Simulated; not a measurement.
# Minibands of CdBr2/MgBr2 superlattices

How do the layer thicknesses change the gap of CdBr2/MgBr2? The crystals are CdBr2 1T layers and MgBr2 1T layers, on a common net of side 3.915 Å (-2.1 % and +2.2 % against typed lattice constants near PBE's). Layer spacings come from each crystal relaxed along the normal on that net, and the joins take the mean spacing. The stacks are then relaxed. The first steps treat the bulk crystals alone.

Method: PBE+D3(BJ) DFT, plane waves, PAW files, in the first sound run; inputs show where later runs differ.

## (1) The starting structure

It takes space group P-3m1 (No. 164, trigonal). The conventional cell has a = 3.915 Å, b = 3.915 Å, c = 6.270 Å, α = 90.00°, β = 90.00°, γ = 120.00°. Nearest to Br lie 3 Cd at 2.74 Å. Nearest to Cd lie 6 Br at 2.74 Å. Farther neighbours and most contacts between anions are not listed.

## (2) Relaxing along the normal, strain -0.0212, crystal CdBr2 1T layers

The crystal is held to the common net and relaxed along the normal.

input.yaml reads:

```yaml
crystal:
  lattice:
    - [3.915, 0.0, 0.0]
    - [-1.9575, 3.3904894558, 0.0]
    - [0.0, 0.0, 6.27]
  atoms:
    - { symbol: Br, position: [0.3333333333, 0.6666666667, 0.0] }
    - { symbol: Cd, position: [0.0, 0.0, 0.2472089314] }
    - { symbol: Br, position: [0.6666666667, 0.3333333333, 0.4944178628] }
kpoints:
  mp_grid: { grid: [8, 8, 4] }
scf:
  occupations: { method: fixed }
  max_iter: 120
hamiltonian:
  xc: pbe
  dispersion: d3bj
output: {}
relax:
  f_tol: 0.01
  max_steps: 40
  cell: { fix: [a, b, angles] }
```

On the command line:

```sh
$ dft run input.yaml --threads 4 --pin off --max-ram 10240MiB --backend cpu --events-out ev --progress --plain --runs-dir out
```

Numbers of over 12 decimals in the logs are rounded to 6 here.

The log of the run:

```text
Engine: dft, x86_64-unknown-linux-gnu
Pseudopotentials: kind: paw
Pseudopotential: Br, paw, valence charge 7, recommended cutoff 420 eV (normal), Br.paw
Pseudopotential: Cd, paw, valence charge 20, recommended cutoff 420 eV (normal), Cd.paw
Functional definition: PBE
  parameter kappa = 0.804
  parameter beta = 0.066725
  exchange = pbe_x(kappa = kappa, mu = beta*pi^2/3)
  correlation = pbe_c(beta = beta)
Crystal: 3 atoms, lattice volume = 83.227 Å³
Basis set: ecut = 420 eV, 1641 PW (Γ), exchange–correlation on 54×54×90 points (8 copies of the dense FFT grid, shifted against one another)
Bands: 21, of which v1, the nominal top of the filled ones, is band 17 counted from 1 (16 counted from 0)
Symmetry: 12 space group operations
Space group: P-3m1 (ITA 164), of the structure as read, at distance tolerance 4.4e-5 Å
k-points: 35 of 256
Non-local potential: Br, projectors of the file, l = 0: 2, l = 1: 2, l = 2: 2
Non-local potential: Cd, projectors of the file, l = 0: 3, l = 1: 2, l = 2: 2, l = 3: 1
PAW form: soft (Blöchl's): semilocal exchange-correlation on the pseudo side does not see the compensation charge
PAW one-centre angular grid: Br, 110 points (default); XC on 64 Gauss nodes
PAW one-centre angular grid: Cd, 590 points (default); XC on 64 Gauss nodes
Initial density: superposition of atomic densities (neutral atoms: chi_scale 0, normalization atom), corrected by the library's trained network
Initial wavefunctions: pseudopotential atomic-orbital guess
Functional: x = pbe(κ = 0.804, μ = 0.219515), c = pbe(β = 0.066725)
SCF iter   1: F=—  HF=-13824.206882 eV  |F-HF|=—  |Δ(HF+E_count)|=         —  Δρ=4.62e-4  dr2=1.85e-4  ethr=1.77e-3  ⟨swp⟩=5.4  Hψ=2993  notcnv=0  defer=69
preconditioner: auto → Resta (q_TF=auto, 2.350 Å⁻¹)  ε∞=3.9  [insulator: Δε(μ)=3.011 eV  Ē_g=12.253 eV  n_scr=22 (ndim 8)  ℏωp=20.8 eV  f_vac=0.083  ε∞_Penn≈3.9]
SCF iter   2: F=—  HF=-13824.207908 eV  |F-HF|=—  |Δ(HF+E_count)|=   1.03e-3  Δρ=2.91e-4  dr2=3.51e-5  ethr=5.44e-7  ⟨swp⟩=3.8  Hψ=2290  notcnv=0  defer=70
SCF iter   3: F=—  HF=-13824.207955 eV  |F-HF|=—  |Δ(HF+E_count)|=   4.71e-5  Δρ=1.17e-4  dr2=5.34e-6  ethr=1.03e-7  ⟨swp⟩=2.1  Hψ=1133  notcnv=0  defer=69
SCF iter   4: F=—  HF=-13824.207967 eV  |F-HF|=—  |Δ(HF+E_count)|=   1.19e-5  Δρ=2.54e-5  dr2=4.83e-7  ethr=1.57e-8  ⟨swp⟩=2.0  Hψ=1190  notcnv=0  defer=70
iter 5 did not close the SCF: its close was put off for the readings that it lacked (scf_convergence_deferred on its scf_iter line)
SCF iter   5: F=-13824.207967 eV  HF=-13824.207967 eV  |F-HF|=1.36e-7  |Δ(HF+E_count)|=   4.16e-7  Δρ=9.73e-6  dr2=7.83e-8  ethr=1.42e-9  ⟨swp⟩=2.4  Hψ=1284  notcnv=0  defer=70
SCF iter   6: F=-13824.207967 eV  HF=-13824.207967 eV  |F-HF|=1.25e-8  |Δ(HF+E_count)|=   1.48e-7  Δρ=1.89e-6  dr2=5.08e-9  ethr=2.30e-10  ⟨swp⟩=3.0  Hψ=2984  notcnv=0
SCF 1 converged in 6 iterations: F = -13824.207967 eV  dr2 = 5.08e-9
  greatest PAW one-centre occupation: 1.000 electrons in one spin orbital (limit 2), on the Cd atom at site 1 (counted from 0), in its partial waves of l = 0
relax step   1: F+E_penalty+E_count = -13824.20796724 eV  Δ(F+E_penalty+E_count) = +0.000e0 eV  max|allowed force component| = 4.100e-1 eV/Å  Δτ_max = 0.0000 Å  P = +2.733 GPa  Ω = 83.227 Å³  fix = [a, b, alpha, beta, gamma]  reactions: a +2.896, b +2.896 GPa  (6 SCF iters, dr2 threshold 1.00e-7 eV, accepted)
Crystal: 3 atoms, lattice volume = 83.324 Å³
Initial density: handed on by an earlier stage of this run
Initial wavefunctions: those handed on with the density
iter 1 solved again at ethr=8.41e-5 eV; its pass at ethr=3.10e-3 eV (dr2=2.86e-2 eV) is discarded
SCF iter   1: F=—  HF=-13824.199405 eV  |F-HF|=—  |Δ(HF+E_count)|=         —  Δρ=4.27e-3  dr2=3.28e-2  ethr=8.41e-5  ⟨swp⟩=2.0  Hψ=3297  notcnv=0  defer=34
automatic band count: iteration 1 solves 20 bands in place of 21: the levels show a gap, and the empty bands left out lie too high to hold charge; the band table lists the bands solved (type scf.n_extra_bands for more)
preconditioner: auto → Resta (q_TF=auto, 2.350 Å⁻¹)  ε∞=4.4  [insulator: Δε(μ)=2.536 eV  Ē_g=11.326 eV  n_scr=22 (ndim 8)  ℏωp=20.7 eV  f_vac=0.041  ε∞_Penn≈4.4]
SCF iter   2: F=—  HF=-13824.192338 eV  |F-HF|=—  |Δ(HF+E_count)|=   7.07e-3  Δρ=2.15e-3  dr2=6.64e-3  ethr=8.41e-5  ⟨swp⟩=2.0  Hψ=936  notcnv=0  defer=35
SCF iter   3: F=—  HF=-13824.190936 eV  |F-HF|=—  |Δ(HF+E_count)|=   1.40e-3  Δρ=5.49e-4  dr2=3.84e-4  ethr=1.95e-5  ⟨swp⟩=2.0  Hψ=978  notcnv=0  defer=35
SCF iter   4: F=—  HF=-13824.191008 eV  |F-HF|=—  |Δ(HF+E_count)|=   7.19e-5  Δρ=1.65e-4  dr2=2.27e-5  ethr=1.13e-6  ⟨swp⟩=2.1  Hψ=1192  notcnv=0  defer=35
SCF iter   5: F=—  HF=-13824.191032 eV  |F-HF|=—  |Δ(HF+E_count)|=   2.40e-5  Δρ=8.21e-5  dr2=4.14e-6  ethr=6.67e-8  ⟨swp⟩=2.1  Hψ=1216  notcnv=0  defer=9
SCF iter   6: F=-13824.191034 eV  HF=-13824.191034 eV  |F-HF|=2.24e-7  |Δ(HF+E_count)|=   2.01e-6  Δρ=1.36e-5  dr2=1.28e-7  ethr=8.82e-10  ⟨swp⟩=4.0  Hψ=3444  notcnv=0
SCF 2 converged in 6 iterations: F = -13824.191034 eV  dr2 = 1.28e-7
relax step   2: F+E_penalty+E_count = -13824.19103424 eV  Δ(F+E_penalty+E_count) = +1.693e-2 eV  max|allowed force component| = 5.110e-1 eV/Å  Δτ_max = 0.1393 Å  P = -0.554 GPa  Ω = 83.324 Å³  energy of the carried Pulay correction = -1.772e-5 eV  fix = [a, b, alpha, beta, gamma]  (6 SCF iters, dr2 threshold 3.00e-7 eV, rejected (line search))
Crystal: 3 atoms, lattice volume = 84.289 Å³
Basis set: ecut = 420 eV, 1665 PW (Γ), exchange–correlation on 54×54×90 points (8 copies of the dense FFT grid, shifted against one another)
iter 1 solved again at ethr=4.56e-5 eV; its pass at ethr=3.10e-3 eV (dr2=1.55e-2 eV) is discarded
SCF iter   1: F=—  HF=-13824.238371 eV  |F-HF|=—  |Δ(HF+E_count)|=         —  Δρ=2.73e-3  dr2=1.45e-2  ethr=4.56e-5  ⟨swp⟩=2.0  Hψ=3848  notcnv=0  defer=35
automatic band count: iteration 1 solves 20 bands in place of 21: the levels show a gap, and the empty bands left out lie too high to hold charge; the band table lists the bands solved (type scf.n_extra_bands for more)
preconditioner: auto → Resta (q_TF=auto, 2.345 Å⁻¹)  ε∞=4.2  [insulator: Δε(μ)=2.820 eV  Ē_g=11.492 eV  n_scr=22 (ndim 8)  ℏωp=20.6 eV  f_vac=0.077  ε∞_Penn≈4.2]
SCF iter   2: F=—  HF=-13824.235087 eV  |F-HF|=—  |Δ(HF+E_count)|=   3.28e-3  Δρ=1.39e-3  dr2=3.13e-3  ethr=4.26e-5  ⟨swp⟩=2.0  Hψ=937  notcnv=0  defer=35
SCF iter   3: F=—  HF=-13824.234367 eV  |F-HF|=—  |Δ(HF+E_count)|=   7.20e-4  Δρ=3.51e-4  dr2=1.72e-4  ethr=9.20e-6  ⟨swp⟩=2.0  Hψ=1043  notcnv=0  defer=35
SCF iter   4: F=—  HF=-13824.234400 eV  |F-HF|=—  |Δ(HF+E_count)|=   3.33e-5  Δρ=1.51e-4  dr2=1.97e-5  ethr=5.06e-7  ⟨swp⟩=2.5  Hψ=1242  notcnv=0  defer=35
SCF iter   5: F=—  HF=-13824.234424 eV  |F-HF|=—  |Δ(HF+E_count)|=   2.37e-5  Δρ=5.46e-5  dr2=2.09e-6  ethr=5.81e-8  ⟨swp⟩=2.0  Hψ=1231  notcnv=0  defer=5
SCF iter   6: F=—  HF=-13824.234424 eV  |F-HF|=—  |Δ(HF+E_count)|=   1.07e-7  Δρ=9.72e-6  dr2=7.44e-8  ethr=6.16e-9  ⟨swp⟩=2.3  Hψ=1286  notcnv=0
SCF iter   7: F=—  HF=-13824.234424 eV  |F-HF|=—  |Δ(HF+E_count)|=   1.63e-7  Δρ=1.95e-6  dr2=4.48e-9  ethr=2.19e-10  ⟨swp⟩=2.1  Hψ=1153  notcnv=0
SCF iter   8: F=—  HF=-13824.234424 eV  |F-HF|=—  |Δ(HF+E_count)|=   1.79e-8  Δρ=4.95e-7  dr2=3.87e-10  ethr=1.32e-11  ⟨swp⟩=2.0  Hψ=1154  notcnv=0
SCF iter   9: F=-13824.234424 eV  HF=-13824.234424 eV  |F-HF|=3.09e-11  |Δ(HF+E_count)|=  9.22e-10  Δρ=1.04e-7  dr2=1.49e-11  ethr=1.00e-12  ⟨swp⟩=5.8  Hψ=4160  notcnv=0
SCF 3 converged in 9 iterations: F = -13824.234424 eV  dr2 = 1.49e-11
relax step   3: F+E_penalty+E_count = -13824.23442395 eV  Δ(F+E_penalty+E_count) = -2.646e-2 eV  max|allowed force component| = 1.747e-2 eV/Å  Δτ_max = 0.0474 Å  P = +0.905 GPa  Ω = 84.289 Å³  energy of the carried Pulay correction = -1.917e-4 eV  fix = [a, b, alpha, beta, gamma]  reactions: a +1.311, b +1.311 GPa  (9 SCF iters, accepted)
[...]
relax step   4: F+E_penalty+E_count = -13824.23468871 eV  Δ(F+E_penalty+E_count) = -2.648e-4 eV  max|allowed force component| = 4.565e-3 eV/Å  Δτ_max = 0.0073 Å  P = +0.887 GPa  Ω = 84.647 Å³  energy of the carried Pulay correction = -2.554e-4 eV  fix = [a, b, alpha, beta, gamma]  reactions: a +1.303, b +1.303 GPa  (5 SCF iters, dr2 threshold 2.20e-8 eV, accepted)
[...]
relax step   5: F+E_penalty+E_count = -13824.23471424 eV  Δ(F+E_penalty+E_count) = -2.552e-5 eV  max|allowed force component| = 6.123e-5 eV/Å  Δτ_max = 0.0048 Å  P = +0.857 GPa  Ω = 84.924 Å³  energy of the carried Pulay correction = -3.042e-4 eV  fix = [a, b, alpha, beta, gamma]  reactions: a +1.282, b +1.282 GPa  (6 SCF iters, dr2 threshold 7.71e-9 eV, accepted)
Initial wavefunctions: pseudopotential atomic-orbital guess (no wavefunctions were taken with the density)
iter 1 solved again at ethr=3.25e-7 eV; its pass at ethr=3.10e-3 eV (dr2=1.11e-4 eV) is discarded
SCF iter   1: F=—  HF=-13824.234996 eV  |F-HF|=—  |Δ(HF+E_count)|=         —  Δρ=3.98e-5  dr2=2.28e-7  ethr=3.25e-7  ⟨swp⟩=4.2  Hψ=5261  notcnv=0  defer=69
preconditioner: auto → Resta (q_TF=auto, 2.342 Å⁻¹)  ε∞=3.9  [insulator: Δε(μ)=2.828 eV  Ē_g=12.087 eV  n_scr=22 (ndim 8)  ℏωp=20.5 eV  f_vac=0.080  ε∞_Penn≈3.9]
SCF iter   2: F=—  HF=-13824.235006 eV  |F-HF|=—  |Δ(HF+E_count)|=   1.06e-5  Δρ=1.88e-5  dr2=5.69e-8  ethr=6.71e-10  ⟨swp⟩=2.9  Hψ=1502  notcnv=0  defer=69
SCF iter   3: F=—  HF=-13824.235006 eV  |F-HF|=—  |Δ(HF+E_count)|=   9.44e-8  Δρ=4.50e-6  dr2=2.88e-9  ethr=1.67e-10  ⟨swp⟩=2.3  Hψ=1113  notcnv=0  defer=69
SCF iter   4: F=—  HF=-13824.235006 eV  |F-HF|=—  |Δ(HF+E_count)|=   5.25e-9  Δρ=3.17e-7  dr2=3.68e-11  ethr=8.47e-12  ⟨swp⟩=2.3  Hψ=1304  notcnv=0  defer=69
SCF iter   5: F=-13824.235006 eV  HF=-13824.235006 eV  |F-HF|=1.27e-11  |Δ(HF+E_count)|=  7.46e-11  Δρ=8.45e-8  dr2=5.51e-12  ethr=1.00e-12  ⟨swp⟩=6.9  Hψ=3731  notcnv=0
SCF 6 converged in 5 iterations: F = -13824.235006 eV  dr2 = 5.51e-12
relax step   6: F+E_penalty+E_count = -13824.23500627 eV  Δ(F+E_penalty+E_count) = -2.920e-4 eV  max|allowed force component| = 2.677e-5 eV/Å  Δτ_max = 0.0000 Å  P = +0.854 GPa  Ω = 84.924 Å³  fix = [a, b, alpha, beta, gamma]  reactions: a +1.280, b +1.280 GPa  stress off target by 5.57e-4 GPa on what of the cell is left free  SCF on the basis re-selected at this cell (its energy is not comparable with the rows above)  (5 SCF iters)
basis re-selected at this cell: Δ(F+E_penalty+E_count) = -2.920e-4 eV, ΔP = -0.003 GPa vs the last step (what re-selecting the basis moved, of the pressure what is left beyond the Pulay correction that the steps carried, after the strain that the cell walked since its last selection, with what the two solves' SCF thresholds leave and, on support functions, any second-order correction that the steps lacked; it is no m [...]
SCF converged after 5 iterations
Free energy (F): -13824.235006 eV
Harris-Foulkes:  -13824.235006 eV  (|F-HF|=1.27e-11)
Internal energy: -13824.235006 eV  (E = F + TS)
E sigma→0 (E₀):  -13824.235006 eV
Fermi energy:    4.517746 eV
--- Per-component energies (eV) ---
  E_band       = -560.388963
  E_kinetic    = 771.557370
  E_local      = -5179.747912  (includes V_loc(G=0)·N_el)
  E_nonlocal   = 175.808222
  E_hartree    = 2332.791097
  E_xc         = -704.809920
  E_vxc        = -427.613360  (∫ρ·V_xc dr)
  E_paw        = -8578.320684  (= ΣΔE_a)
  E_vpaw       = -565.975623  (= ΣTr[D̂ρ^β])
  E_aug_tail   = 0.000014  (compensation charges beyond the density's cutoff)
  E_ewald      = -2640.665011
  E_disp       = -0.848182  (pairwise vdW)
  E_smearing   = -0.000000  (= −TS)
  E_closure    = -0.000000  (closes the sum)
  Σ components = -13824.235006   (vs F -13824.235006, Δ=0.00e0)
--- Forces (eV/Å), atoms counted from 1 ---
  atom   1  Br    -0.00000000     0.00000000    -0.00002677
  atom   2  Cd     0.00000000     0.00000000     0.00000000
  atom   3  Br    -0.00000000    -0.00000000     0.00002677
  max |Σ_I F_I| component: 3.70e-17 eV/Å
--- Stress (GPa, compression-positive) ---
        1.280420       0.000000      -0.000000
       -0.000000       1.280420      -0.000000
       -0.000000      -0.000000       0.000557
  P = ⅓ Tr σ = 0.8538 GPa (8.538 kbar)
--- Relaxed structure (5 steps of the walk, 4 accepted, 1 SCFs on fresh bases) ---
  F+E_penalty+E_count = -13824.23500627 eV   max|allowed force component| = 2.677e-5 eV/Å   (the final SCF, on the basis selected at the relaxed cell)
  cell:  # Å, volume = 84.9236 Å³
    - [3.915000, 0, 0]
    - [-1.957500, 3.390489, 0]
    - [0, 0, 6.397851]
  atoms:
    - { symbol: Br, position: [0.333333, 0.666667, -0.00563623] }
    - { symbol: Cd, position: [0, 0, 0.247209] }
    - { symbol: Br, position: [0.666667, 0.333333, 0.500054] }
```

Elapsed: 4.7 s, on 4 threads of Intel Xeon Platinum 8259CL at 2.50GHz (Skylake/Cascade Lake), shared host; peak memory 0.47 GiB.

Relaxation path:

```csv
step,energy less that of the first step (eV),largest force component (eV/Å),pressure (GPa),volume (Å³)
1,0.0000,0.4100,2.73,83.23
2,0.0169,0.5110,-0.55,83.32
3,-0.0265,0.0175,0.91,84.29
4,-0.0267,0.0046,0.89,84.65
5,-0.0267,0.0001,0.86,84.92
6*,-0.0270,0.0000,0.85,84.92
```

Relaxation steps marked * repeat the geometry before them on a plane-wave basis chosen anew for their cell, so energy and pressure can jump there. Relaxation step 2 was tried and not accepted.

The run keeps the 12 symmetry operations that it works with, so distortions that break them were not tested.

```csv
"conventional cell, symmetrised",before,after,change
a (Å),3.915,3.915,-0.0 %
b (Å),3.915,3.915,-0.0 %
c (Å),6.270,6.398,+2.0 %
volume (Å³/atom),27.74,28.31,+2.0 %
```

The atoms that moved most (Å, as changes of fractional coordinates times the final cell):

```csv
atom,dx,dy,dz,length
Br1,0.000,0.000,-0.036,0.036
Br3,0.000,0.000,0.036,0.036
```

Final coordinates:

```xyz
3
Lattice="3.9150 0.0000 0.0000 -1.9575 3.3905 0.0000 0.0000 0.0000 6.3979" Properties=species:S:1:pos:R:3 pbc="T T T"
Br    0.0000    2.2603   -0.0361
Cd    0.0000    0.0000    1.5816
Br    1.9575    1.1302    3.1993
```

Numbers from this step:

```yaml
free_energy: -13824.2350 eV
fermi_energy: 4.518 eV
pressure: 0.8538 GPa
```

The relaxation ends with a largest force component of 2.7e-5 eV/Å.

## (3) Band edges, strain -0.0212, crystal CdBr2 1T layers

This step: PBE DFT, plane waves, PAW files.

The band edges of this cell are searched, off the mesh as well.

input.yaml reads:

```yaml
crystal:
  lattice:
    - [3.915, 0.0, 0.0]
    - [-1.9575, 3.3904894558, 0.0]
    - [0.0, 0.0, 6.3978511148]
  atoms:
    - { symbol: Br, position: [0.3333333333, 0.6666666667, -0.0056362274] }
    - { symbol: Cd, position: [0.0, 0.0, 0.2472089314] }
    - { symbol: Br, position: [0.6666666667, 0.3333333333, 0.5000540902] }
kpoints:
  mp_grid: { grid: [8, 8, 4] }
  band_path: { path: [VBM, CBM], npoints: 24 }
scf:
  occupations: { method: fixed }
  max_iter: 120
hamiltonian:
  xc: pbe
output:
  eigenvalues: true
checkpoint:
  write: CdBr2.run
  compress: false
  write_wavefunctions: false
```

The log of the run:

```text
[...]
Crystal: 3 atoms, lattice volume = 84.924 Å³
Basis set: ecut = 420 eV, 1689 PW (Γ)
Bands: 21, of which v1, the nominal top of the filled ones, is band 17 counted from 1 (16 counted from 0)
Symmetry: 12 space group operations
[...]
k-points: 35 of 256
[...]
SCF iter   1: F=—  HF=-13823.385917 eV  |F-HF|=—  |Δ(HF+E_count)|=         —  Δρ=4.66e-4  dr2=2.53e-4  ethr=1.77e-3  ⟨swp⟩=5.2  Hψ=2989  notcnv=0  defer=69
[...]
SCF iter   6: F=-13823.386893 eV  HF=-13823.386893 eV  |F-HF|=8.73e-9  |Δ(HF+E_count)|=   1.24e-7  Δρ=1.76e-6  dr2=3.62e-9  ethr=2.23e-10  ⟨swp⟩=5.4  Hψ=3207  notcnv=0
SCF 1 converged in 6 iterations: F = -13823.386893 eV  dr2 = 3.62e-9
[...]
NSCF: frozen V_eff on 34 k-points
[...]
SCF converged after 6 iterations
Free energy (F): -13823.386893 eV
[...]
Internal energy: -13823.386893 eV  (E = F + TS)
E sigma→0 (E₀):  -13823.386893 eV
Fermi energy:    4.517755 eV
[...]
--- Band table (eV; the first three rows and the last of 35) ---
  k-point 0: bands = [... 13 lower, 4.0898, 4.1529, 4.3874, 4.3874, 7.3457, 9.9946, 12.9026, 12.9026]
  k-point 1: bands = [... 13 lower, 4.0262, 4.0262, 4.4609, 4.4609, 7.9840, 9.9799, 12.8055, 12.8055]
  k-point 2: bands = [... 13 lower, 3.9791, 3.9791, 4.5178, 4.5178, 8.6293, 9.8827, 12.7156, 12.7156]
  k-point 34: bands = [... 13 lower, 2.1586, 2.4808, 4.1628, 4.2458, 8.9407, 11.0469, 11.4869, 13.2911]
```

It took 2.6 s on 4 threads; peak memory 0.4 GiB.

In the SCF lines HF is the Harris–Foulkes energy and dr2 the Hartree energy of the density residual, in eV; the loop may stop once dr2 is under the threshold and the program's other checks hold. Hψ counts applications of the Hamiltonian.

Numbers from this step:

```yaml
free_energy: -13823.3869 eV
gap_on_the_k_mesh: 2.828 eV
gap_on_path: 2.828 eV, by band count; negative where bands overlap
edge_places_on_path: 0, 0.4910 1/A along the path
```

Electronic bands along the path, in eV, zero at the Fermi level (highest filled level under fixed occupations); v1 is the highest filled band, c1 the lowest empty one:

```csv
point,v4,v3,v2,v1,c1,c2
VBM,-0.54,-0.54,0.00,0.00,4.11,5.36
halfway,-0.49,-0.49,-0.06,-0.06,3.47,5.46
CBM,-0.43,-0.36,-0.13,-0.13,2.83,5.48
```

The searched edges give 2.83 eV, as on the mesh.

[end of part 1 of 4]

[Logs are printed without paths, hosts, clocks, repeated set-up lines and the standing remarks that a program may print on its own settings, such as how far it seeks lower states.]

[Hosts, paths, dates, database ids (printed as entryN), source tags and the programs' standing remarks are cut or masked in the printed files.]
